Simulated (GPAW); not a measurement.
# Ballistic transport through a C4 chain between two Ti chains, from relaxation to T(E)

How well does a C4 chain between two Ti chains conduct once its atoms have relaxed, and how much do cheaper levels lose?

Program: GPAW 26.7.0. Level of theory: GPAW LCAO, PAW setups; relaxation of the junction within the symmetry of its start, lead ends held, in the first sound run; inputs show where later runs differ. Results are calculated unless marked as measured.

## (1) Set-up

The cell holds 20 atoms: 16 Ti and 4 C. Cell: a = 9.000 Å, b = 9.000 Å, c = 41.698 Å, α = 90.0°, β = 90.0°, γ = 90.0°. Regions: left lead, 8 atoms (8 Ti); channel, 4 atoms (4 C); right lead, 8 atoms (8 Ti). Vacuum lies along a and b. The structure is stacked along c, and the current runs across the ab planes.

## (2) Relaxation

Transmission follows bond lengths closely, so the atoms between the held lead ends are relaxed first, within whatever symmetry the start has.

Contents of run.py:

```python
import json
from ase import Atoms
from ase.constraints import FixAtoms
from ase.optimize import BFGS
from gpaw import GPAW, FermiDirac

device = Atoms(
    ['Ti', 'Ti', 'Ti', 'Ti', 'Ti', 'Ti', 'Ti', 'Ti', 'C', 'C', 'C', 'C', 'Ti', 'Ti', 'Ti', 'Ti', 'Ti', 'Ti', 'Ti', 'Ti'],
    positions=[
        [4.50000, 4.50000, 1.15000],
        [4.50000, 4.50000, 3.45000],
        [4.50000, 4.50000, 5.75000],
        [4.50000, 4.50000, 8.05000],
        [4.50000, 4.50000, 10.35000],
        [4.50000, 4.50000, 12.65000],
        [4.50000, 4.50000, 14.95000],
        [4.50000, 4.50000, 17.25000],
        [4.50000, 4.50000, 18.94910],
        [4.50000, 4.50000, 20.17910],
        [4.50000, 4.50000, 21.51910],
        [4.50000, 4.50000, 22.74910],
        [4.50000, 4.50000, 24.44820],
        [4.50000, 4.50000, 26.74820],
        [4.50000, 4.50000, 29.04820],
        [4.50000, 4.50000, 31.34820],
        [4.50000, 4.50000, 33.64820],
        [4.50000, 4.50000, 35.94820],
        [4.50000, 4.50000, 38.24820],
        [4.50000, 4.50000, 40.54820]],
    cell=[[9.0, 0.0, 0.0], [0.0, 9.0, 0.0], [0.0, 0.0, 41.6982]],
    pbc=True)

device.set_constraint(FixAtoms([0, 1, 2, 3, 4, 5, 6, 13, 14, 15, 16, 17, 18, 19]))
device.calc = GPAW(mode='lcao', basis='dzp', xc='PBE', h=0.18,
                   kpts={'size': (1, 1, 2), 'gamma': True},
                   symmetry={'tolerance': 1e-3, 'extra_ids': [1, 1, 1, 1, 1, 1, 1, 0, 0, 0, 0, 0, 0, 1, 1, 1, 1, 1, 1, 1]},
                   occupations=FermiDirac(0.1), maxiter=250,
                   mixer=dict(beta=0.1, nmaxold=8, weight=100.0),
                   convergence=dict(density=0.0001), txt='relax.txt')
path = []
opt = BFGS(device, maxstep=0.15)
opt.attach(lambda: path.append((device.get_potential_energy(), device.positions.tolist(), device.get_forces().tolist())))
relaxed = bool(opt.run(fmax=0.05, steps=50))
json.dump(dict(relaxed=relaxed, path=path, positions=device.positions.tolist(), moments=device.get_magnetic_moments().tolist(),
               forces=device.get_forces(apply_constraint=False).tolist()), open('result.json', 'w'))
```

Started as:

```sh
OMP_NUM_THREADS=1 OPENBLAS_NUM_THREADS=1 python run.py
```

Log:

```text
Step          Energy          fmax
BFGS:    0      -74.880511        6.774637
BFGS:    1      -75.214078       14.558887
BFGS:    2      -76.411274        3.188829
BFGS:    3      -76.783051        1.326868
BFGS:    4      -76.908354        0.366555
BFGS:    5      -76.913866        0.053002
BFGS:    6      -76.914024        0.060763
BFGS:    7      -76.143595        5.125208
BFGS:    8      -76.913803        0.152419
BFGS:    9      -76.913871        0.112842
BFGS:   10      -76.913774        0.144001
BFGS:   11      -76.913843        0.109916
BFGS:   12      -76.913891        0.085928
BFGS:   13      -76.913916        0.087925
BFGS:   14      -76.913153        0.130949
BFGS:   15      -76.913906        0.077182
BFGS:   16      -76.913918        0.088710
BFGS:   17      -76.870700        1.042133
BFGS:   18      -76.913924        0.084931
BFGS:   19      -76.913954        0.031648
```

Elapsed: 57 min, on 1 thread of Arm Neoverse V1, shared host; peak memory 2 GiB.

Relaxation path:

```tsv
step	energy less that of the first step (eV)	largest force (eV/Å)
1	0.0000	6.7746
2	-0.3401	14.5589
3	-1.5444	3.1888
4	-1.9251	1.3269
5	-2.0575	0.3666
6	-2.0623	0.0530
7	-2.0625	0.0608
8	-1.2942	5.1252
9	-2.0625	0.1524
10	-2.0626	0.1128
11	-2.0622	0.1440
12	-2.0624	0.1099
13	-2.0624	0.0859
14	-2.0626	0.0879
15	-2.0620	0.1309
16	-2.0625	0.0772
17	-2.0626	0.0887
18	-2.0170	1.0421
19	-2.0624	0.0849
20	-2.0625	0.0316
```

The atoms that moved most (Å):

```tsv
atom	dx	dy	dz	length
Ti13	0.000	0.000	0.310	0.310
Ti8	0.000	0.000	-0.310	0.310
C12	0.000	0.000	0.032	0.032
C9	0.000	0.000	-0.032	0.032
```

The relaxation lowered the energy of the cell by 2.06 eV (energies extrapolated to zero smearing; the optimiser's log prints free energies). The largest force left on a free atom is 0.032 eV/Å.

## (3) Double-zeta polarised basis

Localised orbitals split the wire into layers that couple to their neighbours alone, which is what the Green's function method needs; double zeta with polarisation is the usual level for numbers.

This step: GPAW LCAO, PAW setups; Landauer transmission from Green's functions with principal layers (ASE), zero bias (GPAW 26.7.0).

Contents of run.py:

```python
import json
import numpy as np
from ase import Atoms
from ase.transport.calculators import TransportCalculator
from gpaw import GPAW, FermiDirac
from gpaw.lcao.tools import get_lcao_hamiltonian
from scipy.linalg import eigh

# The junction with lead layers at both ends, along the third cell vector
device = Atoms(
    ['Ti', 'Ti', 'Ti', 'Ti', 'Ti', 'Ti', 'Ti', 'Ti', 'C', 'C', 'C', 'C', 'Ti', 'Ti', 'Ti', 'Ti', 'Ti', 'Ti', 'Ti', 'Ti'],
    positions=[
        [4.50000, 4.50000, 1.15000],
        [4.50000, 4.50000, 3.45000],
        [4.50000, 4.50000, 5.75000],
        [4.50000, 4.50000, 8.05000],
        [4.50000, 4.50000, 10.35000],
        [4.50000, 4.50000, 12.65000],
        [4.50000, 4.50000, 14.95000],
        [4.50000, 4.50000, 16.93952],
        [4.50000, 4.50000, 18.91756],
        [4.50000, 4.50000, 20.17630],
        [4.50000, 4.50000, 21.52190],
        [4.50000, 4.50000, 22.78064],
        [4.50000, 4.50000, 24.75868],
        [4.50000, 4.50000, 26.74820],
        [4.50000, 4.50000, 29.04820],
        [4.50000, 4.50000, 31.34820],
        [4.50000, 4.50000, 33.64820],
        [4.50000, 4.50000, 35.94820],
        [4.50000, 4.50000, 38.24820],
        [4.50000, 4.50000, 40.54820]],
    cell=[[9.0, 0.0, 0.0], [0.0, 9.0, 0.0], [0.0, 0.0, 41.6982]],
    pbc=True)

# One principal layer of the lead: the first 5 atoms of the device
lead = Atoms(
    ['Ti', 'Ti', 'Ti', 'Ti', 'Ti'],
    positions=[
        [4.50000, 4.50000, 1.15000],
        [4.50000, 4.50000, 3.45000],
        [4.50000, 4.50000, 5.75000],
        [4.50000, 4.50000, 8.05000],
        [4.50000, 4.50000, 10.35000]],
    cell=[[9.0, 0.0, 0.0], [0.0, 9.0, 0.0], [0.0, 0.0, 11.5]],
    pbc=True)

settings = dict(mode='lcao', basis='dzp', xc='PBE', h=0.2,
                occupations=FermiDirac(0.1), maxiter=250,
                mixer=dict(beta=0.1, nmaxold=8, weight=100.0),
                convergence=dict(density=0.0001))
energies = np.arange(-2, 2 + 1e-9, 0.025)
eta = 0.0001
n1, n2 = 1, 1
# k and -k transmit alike, so half of the mesh across the current serves
mesh = [(i, j) for i in range(n1) for j in range(n2) if (i, j) <= (-i % n1, -j % n2)]
weights = np.array([1 if (i, j) == (-i % n1, -j % n2) else 2 for i, j in mesh]) / (n1 * n2)

# [... helper functions left out ...]
fermi_lead = ground_state(lead, (1, 1, 10), 'lead.txt')
fermi_device = ground_state(device, (1, 1, 2), 'device.txt')
# [... loop over the mesh left out, but for ...]
        # Shift the lead onto the potential of the device's first layer
        shift = ((H[:, 0, 0] - H0[:, 0, 0]) / S0[0, 0]).real.mean()
# [...]
kT = 8.617333e-5 * 300
bias = [0.1, 0.2, 0.5, 1.0, 1.5, 2.0]
# [... integrals and printing left out ...]
```

Log:

```text
basis functions: device 516, principal layer 145
Fermi level: lead -2.0138 eV, device -2.2761 eV; lead shifted by 0.0042 eV
largest coupling past the next layer 1.94e-07 eV, largest misfit of the first layer 0.050 eV
  E-E_F (eV)   T (one spin)  [channel counts left out]
    -2.000    2.5189e-04
    -1.975    2.3441e-04
    -1.950    2.1964e-04
    -1.925    2.0709e-04
    -1.900    1.9633e-04
    -1.875    1.8699e-04
    -1.850    1.7876e-04
    -1.825    1.7135e-04
    -1.800    1.6456e-04
    -1.775    1.5817e-04
    -1.750    1.5202e-04
    -1.725    1.4598e-04
    -1.700    1.3992e-04
    -1.675    1.3375e-04
    -1.650    1.2740e-04
    -1.625    1.2083e-04
[...]
1.825    6.6752e-04
     1.850    6.7870e-04
     1.875    6.8985e-04
     1.900    7.0133e-04
     1.925    7.1143e-04
     1.950    7.2249e-04
     1.975    7.3340e-04
     2.000    7.4427e-04
conductance at 300 K: 0.16553 G0 a cell; thermopower 11.3 uV/K
current from the zero-bias T(E) at 0.1 V: 1.2807 uA
current from the zero-bias T(E) at 0.2 V: 2.5506 uA
current from the zero-bias T(E) at 0.5 V: 6.2164 uA
current from the zero-bias T(E) at 1.0 V: 11.974 uA
current from the zero-bias T(E) at 1.5 V: 18.993 uA
current from the zero-bias T(E) at 2.0 V: 29.58 uA
```

Wall time 4.9 min (1 thread); peak memory 1.5 GiB.

This step gave:

* conductance: 0.1655 G₀
* largest coupling past the next principal layer: 1.94e-7 eV
* largest misfit of the first principal layer: 0.04968 eV
* shift that aligns the lead: 0.004164 eV
* basis functions of the junction: 516
* basis functions of a principal layer: 145
* transmission at the Fermi level (one spin): 0.1662

One spin. Transmission, zone mean against energy, zero at the Fermi level:

```tsv
energy (eV)	transmission, zone mean
-2.000	2.5e-4
-1.800	1.6e-4
-1.600	1.1e-4
-1.400	5.3e-5
-1.275	1.98
-1.200	1.72
-1.000	0.753
-0.800	0.398
-0.600	0.246
-0.400	0.202
-0.200	0.199
0.000	0.166
0.200	0.113
0.400	0.0884
0.600	0.0944
0.800	0.0822
1.000	4.0e-4
1.200	4.3e-4
1.400	4.9e-4
1.600	5.7e-4
1.800	6.6e-4
2.000	7.4e-4
```

Not self-consistent under bias; the bias window is split evenly. The current through one cell, from the zero-bias transmission by bias:

```tsv
bias (V)	current through one cell, from the zero-bias transmission (μA)
0.100	1.28
0.200	2.55
0.500	6.22
1.000	12.0
1.500	19.0
2.000	29.6
```

Table of transmission of the three most open eigenchannels by energy, zero at the Fermi level:

```tsv
energy (eV)	channel 1	channel 2	channel 3
-2.000	2.5e-4	6.6e-7	0
-1.900	2.0e-4	5.2e-7	0
-1.800	1.6e-4	4.0e-7	0
-1.700	1.4e-4	2.9e-7	0
-1.600	1.1e-4	2.0e-7	0
-1.500	8.4e-5	1.2e-7	0
-1.400	5.3e-5	5.5e-8	8.2e-9
-1.300	0.939	0.939	2.6e-5
-1.200	0.861	0.861	8.3e-6
-1.100	0.537	0.537	1.2e-5
-1.000	0.376	0.376	1.5e-4
-0.900	0.269	0.269	0.00383
-0.800	0.198	0.198	9.5e-4
-0.700	0.151	0.151	5.9e-4
-0.600	0.123	0.123	5.4e-4
-0.500	0.107	0.107	5.4e-4
-0.400	0.101	0.101	5.4e-4
-0.300	0.100	0.100	5.4e-4
-0.200	0.0993	0.0993	5.4e-4
-0.100	0.0941	0.0941	5.3e-4
0.000	0.0829	0.0829	5.2e-4
0.100	0.0687	0.0687	5.1e-4
0.200	0.0562	0.0562	4.9e-4
0.300	0.0478	0.0478	4.8e-4
0.400	0.0439	0.0439	4.6e-4
0.500	0.0441	0.0441	4.4e-4
0.600	0.0470	0.0470	4.2e-4
0.700	0.0498	0.0498	4.1e-4
0.800	0.0409	0.0409	4.0e-4
0.900	3.9e-4	1.5e-6	1.1e-8
1.000	4.0e-4	1.7e-6	9.8e-9
1.100	4.1e-4	2.1e-6	8.5e-9
1.200	4.3e-4	2.5e-6	7.3e-9
1.300	4.5e-4	3.1e-6	6.3e-9
1.400	4.8e-4	4.0e-6	5.3e-9
1.500	5.2e-4	5.2e-6	4.4e-9
1.600	5.6e-4	6.9e-6	3.7e-9
1.700	6.0e-4	9.2e-6	3.1e-9
1.800	6.4e-4	1.2e-5	2.5e-9
1.900	6.8e-4	1.7e-5	2.1e-9
2.000	7.2e-4	2.4e-5	1.7e-9
```

Couplings past the next layer reach 1.9e-7 eV, small enough to drop; the matrix elements of the cell's first layer differ from the bulk lead's by up to 0.050 eV. That layer keeps its own values in the calculation, and only beyond it is the lead taken as perfect. The Fermi levels of lead and junction count from different zeros of potential, one for each periodic cell; with both set to zero, the small remaining shift is what aligns them. By hand: G = 0.1655 × 77.48 μS = 12.8 μS, a resistance of 78.0 kΩ; at 0.1 V a linear junction would pass 1.28 μA, and the integral over the bias window gives 1.28 μA.

## (4) GPAW, szp: basis = "szp(dzp)"

The second zeta is dropped, the polarisation orbitals stay.

Edit run.py of step 3 so:

```diff
@@ -47,3 +47,3 @@
 
-settings = dict(mode='lcao', basis='dzp', xc='PBE', h=0.2,
+settings = dict(mode='lcao', basis='szp(dzp)', xc='PBE', h=0.2,
                 occupations=FermiDirac(0.1), maxiter=250,
```

Log:

```text
basis functions: device 292, principal layer 80
Fermi level: lead -1.8839 eV, device -2.2405 eV; lead shifted by 0.0103 eV
largest coupling past the next layer 2.02e-07 eV, largest misfit of the first layer 0.049 eV
  E-E_F (eV)   T (one spin)  [channel counts left out]
    -2.000    1.0444e-04
    -1.975    1.0367e-04
    -1.950    1.0282e-04
    -1.925    1.0186e-04
    -1.900    1.0073e-04
    -1.875    9.9394e-05
    -1.850    9.7811e-05
    -1.825    9.5935e-05
    -1.800    9.3727e-05
    -1.775    9.1149e-05
    -1.750    8.8171e-05
    -1.725    8.4771e-05
    -1.700    8.0933e-05
    -1.675    7.6651e-05
    -1.650    7.1928e-05
    -1.625    6.6779e-05
[...]
1.825    2.9155e-03
     1.850    2.5526e-03
     1.875    1.8406e-03
     1.900    1.4078e-03
     1.925    1.1888e-03
     1.950    1.1017e-03
     1.975    1.0694e-03
     2.000    1.0594e-03
conductance at 300 K: 0.1443 G0 a cell; thermopower 9.626 uV/K
current from the zero-bias T(E) at 0.1 V: 1.1171 uA
current from the zero-bias T(E) at 0.2 V: 2.2284 uA
current from the zero-bias T(E) at 0.5 V: 5.4765 uA
current from the zero-bias T(E) at 1.0 V: 10.545 uA
current from the zero-bias T(E) at 1.5 V: 15.053 uA
current from the zero-bias T(E) at 2.0 V: 21.214 uA
```

Wall time 2.7 min (1 thread); peak memory 1.4 GiB.

Numbers from this step:

```yaml
conductance: 0.1443 G₀
largest_coupling_past_the_next_principal_layer: 2.02e-7 eV
largest_misfit_of_the_first_principal_layer: 0.04881 eV
shift_that_aligns_the_lead: 0.01028 eV
basis_functions_of_the_junction: 292
basis_functions_of_a_principal_layer: 80
transmission_at_the_fermi_level_one_spin: 0.1447
```

One spin. Table of transmission, zone mean by energy, zero at the Fermi level:

```tsv
energy (eV)	transmission, zone mean
-2.000	1.0e-4
-1.800	9.4e-5
-1.600	6.1e-5
-1.400	1.0e-5
-1.300	1.66
-1.200	0.971
-1.000	0.424
-0.800	0.257
-0.600	0.173
-0.400	0.138
-0.200	0.169
0.000	0.145
0.200	0.109
0.400	0.100
0.600	0.126
0.800	3.8e-4
1.000	4.3e-4
1.200	5.7e-4
1.400	8.2e-4
1.600	0.00117
1.800	0.00239
2.000	0.00106
```

Not self-consistent under bias; the bias window is split evenly. The current through one cell, from the zero-bias transmission by bias:

```tsv
bias (V)	current through one cell, from the zero-bias transmission (μA)
0.100	1.12
0.200	2.23
0.500	5.48
1.000	10.5
1.500	15.1
2.000	21.2
```

Transmission of the three most open eigenchannels against energy, zero at the Fermi level:

```tsv
energy (eV)	channel 1	channel 2	channel 3
-2.000	1.0e-4	5.6e-10	0
-1.900	1.0e-4	5.6e-10	0
-1.800	9.4e-5	5.5e-10	0
-1.700	8.1e-5	5.1e-10	0
-1.600	6.1e-5	4.3e-10	0
-1.500	3.6e-5	2.6e-10	0
-1.400	1.0e-5	1.7e-10	1.7e-10
-1.300	0.828	0.828	0
-1.200	0.485	0.485	9.2e-4
-1.100	0.285	0.285	1.5e-4
-1.000	0.212	0.212	1.5e-4
-0.900	0.165	0.165	3.6e-4
-0.800	0.128	0.128	5.8e-4
-0.700	0.102	0.102	7.0e-4
-0.600	0.0864	0.0864	6.9e-4
-0.500	0.0799	0.0799	6.3e-4
-0.400	0.0689	0.0689	5.7e-4
-0.300	0.0826	0.0826	5.3e-4
-0.200	0.0842	0.0842	5.2e-4
-0.100	0.0807	0.0807	5.2e-4
0.000	0.0721	0.0721	5.2e-4
0.100	0.0619	0.0619	5.2e-4
0.200	0.0541	0.0541	5.1e-4
0.300	0.0503	0.0503	4.8e-4
0.400	0.0500	0.0500	4.5e-4
0.500	0.0505	0.0505	4.2e-4
0.600	0.0627	0.0627	3.9e-4
0.700	3.8e-4	1.8e-6	1.8e-6
0.800	3.8e-4	0	0
0.900	3.9e-4	0	0
1.000	4.3e-4	8.9e-8	8.9e-8
1.100	4.8e-4	4.1e-7	3.3e-7
1.200	5.7e-4	1.4e-6	1.8e-7
1.300	6.8e-4	2.6e-6	2.1e-7
1.400	8.1e-4	3.8e-6	3.3e-7
1.500	9.8e-4	4.7e-6	7.3e-7
1.600	0.00116	3.0e-6	3.0e-6
1.700	0.00144	1.7e-6	1.7e-6
1.800	0.00240	0	0
1.900	0.00126	7.3e-5	7.3e-5
2.000	0.00101	4.0e-5	5.3e-6
```

The conductance, 0.144 G₀, lies 13 % below that of the dzp run.

## (5) GPAW, sz: basis = "sz(dzp)"

The minimal basis is the cheapest rung: no second zeta and no polarisation.

Edit run.py of step 4 so:

```diff
@@ -47,3 +47,3 @@
 
-settings = dict(mode='lcao', basis='szp(dzp)', xc='PBE', h=0.2,
+settings = dict(mode='lcao', basis='sz(dzp)', xc='PBE', h=0.2,
                 occupations=FermiDirac(0.1), maxiter=250,
```

Log:

```text
basis functions: device 224, principal layer 65
Fermi level: lead -1.7020 eV, device -2.1197 eV; lead shifted by 0.0003 eV
largest coupling past the next layer 2.15e-07 eV, largest misfit of the first layer 0.040 eV
  E-E_F (eV)   T (one spin)  [channel counts left out]
    -2.000    8.6886e-05
    -1.975    8.5040e-05
    -1.950    8.3014e-05
[...]
1.975    9.4901e-04
     2.000    9.6860e-04
conductance at 300 K: 0.13616 G0 a cell; thermopower 8.339 uV/K
current from the zero-bias T(E) at 0.1 V: 1.0537 uA
current from the zero-bias T(E) at 0.2 V: 2.1004 uA
current from the zero-bias T(E) at 0.5 V: 5.143 uA
current from the zero-bias T(E) at 1.0 V: 9.814 uA
current from the zero-bias T(E) at 1.5 V: 12.862 uA
current from the zero-bias T(E) at 2.0 V: 16.884 uA
```

Elapsed: 1.8 min, on 1 thread; peak memory 1.4 GiB.

Numbers from this step:

- conductance: 0.1362 G₀
- largest coupling past the next principal layer: 2.15e-7 eV
- largest misfit of the first principal layer: 0.03991 eV
- shift that aligns the lead: 2.68e-4 eV
- basis functions of the junction: 224
- basis functions of a principal layer: 65
- transmission at the Fermi level (one spin): 0.1366

One spin. Transmission, zone mean against energy, zero at the Fermi level:

energy (eV), log10 transmission, zone mean and a bar from the least value:
```
   -2.000       -4.1 #####
   -1.900       -4.1 #####
   -1.800       -4.2 ####
   -1.700       -4.3 ####
   -1.600       -4.4 ###
   -1.500       -4.6 ##
   -1.400       -4.8 
   -1.300       -0.1 ##############################
   -1.200       -0.3 #############################
   -1.100       -0.5 ############################
   -1.000       -0.6 ###########################
   -0.900       -0.7 ###########################
   -0.800       -0.8 ##########################
   -0.700       -0.8 ##########################
   -0.600       -0.9 #########################
   -0.500       -0.9 #########################
   -0.400       -0.8 ##########################
   -0.300       -0.8 ##########################
   -0.200       -0.8 ##########################
   -0.100       -0.8 ##########################
    0.000       -0.9 #########################
    0.100       -0.9 #########################
    0.200       -1.0 #########################
    0.300       -1.0 #########################
    0.400       -1.0 #########################
    0.500       -1.0 ########################
    0.600       -3.4 #########
    0.700       -3.4 #########
    0.800       -3.4 #########
    0.900       -3.4 #########
    1.000       -3.4 #########
    1.100       -3.3 ##########
    1.200       -3.3 ##########
    1.300       -3.3 ##########
    1.400       -3.2 ##########
    1.500       -3.2 ##########
    1.600       -3.2 ###########
    1.700       -3.1 ###########
    1.800       -3.1 ###########
    1.900       -3.0 ###########
    2.000       -3.0 ############
```

The conductance, 0.136 G₀, lies 18 % below that of the dzp run.

## (6) revPBE in the dzp basis: xc = "revPBE"

Back in the dzp basis, the functional changes from PBE to revPBE, to set the spread between functionals beside that between bases.

Edit run.py of step 5 so:

```diff
@@ -47,3 +47,3 @@
 
-settings = dict(mode='lcao', basis='sz(dzp)', xc='PBE', h=0.2,
+settings = dict(mode='lcao', basis='dzp', xc='revPBE', h=0.2,
                 occupations=FermiDirac(0.1), maxiter=250,
```

Log:

```text
basis functions: device 516, principal layer 145
Fermi level: lead -1.9323 eV, device -2.1940 eV; lead shifted by 0.0037 eV
largest coupling past the next layer 1.74e-07 eV, largest misfit of the first layer 0.049 eV
  E-E_F (eV)   T (one spin)  [channel counts left out]
    -2.000    2.5103e-04
    -1.975    2.3708e-04
    -1.950    2.2520e-04
[...]
1.975    7.8626e-04
     2.000    7.9823e-04
conductance at 300 K: 0.15658 G0 a cell; thermopower 12.43 uV/K
current from the zero-bias T(E) at 0.1 V: 1.2118 uA
current from the zero-bias T(E) at 0.2 V: 2.4154 uA
current from the zero-bias T(E) at 0.5 V: 5.9138 uA
current from the zero-bias T(E) at 1.0 V: 11.48 uA
current from the zero-bias T(E) at 1.5 V: 18.277 uA
current from the zero-bias T(E) at 2.0 V: 28.502 uA
```

Elapsed: 5 min, on 1 thread; peak memory 1.5 GiB.

Numbers from this step:

```
conductance                                    : 0.1566 G₀
largest coupling past the next principal layer : 1.74e-7 eV
largest misfit of the first principal layer    : 0.04938 eV
shift that aligns the lead                     : 0.003651 eV
basis functions of the junction                : 516
basis functions of a principal layer           : 145
transmission at the Fermi level (one spin)     : 0.1571
```

The conductance, 0.157 G₀, lies 5.4 % below that of the dzp run.

(Part 1 of 2 ends here.)

[Logs are printed without paths, hosts, clocks, repeated set-up lines and the standing remarks that a program may print on its own settings, such as how far it seeks lower states.]

[Hosts, paths, dates, database ids (printed as entryN), source tags and the programs' standing remarks are cut or masked in the printed files.]
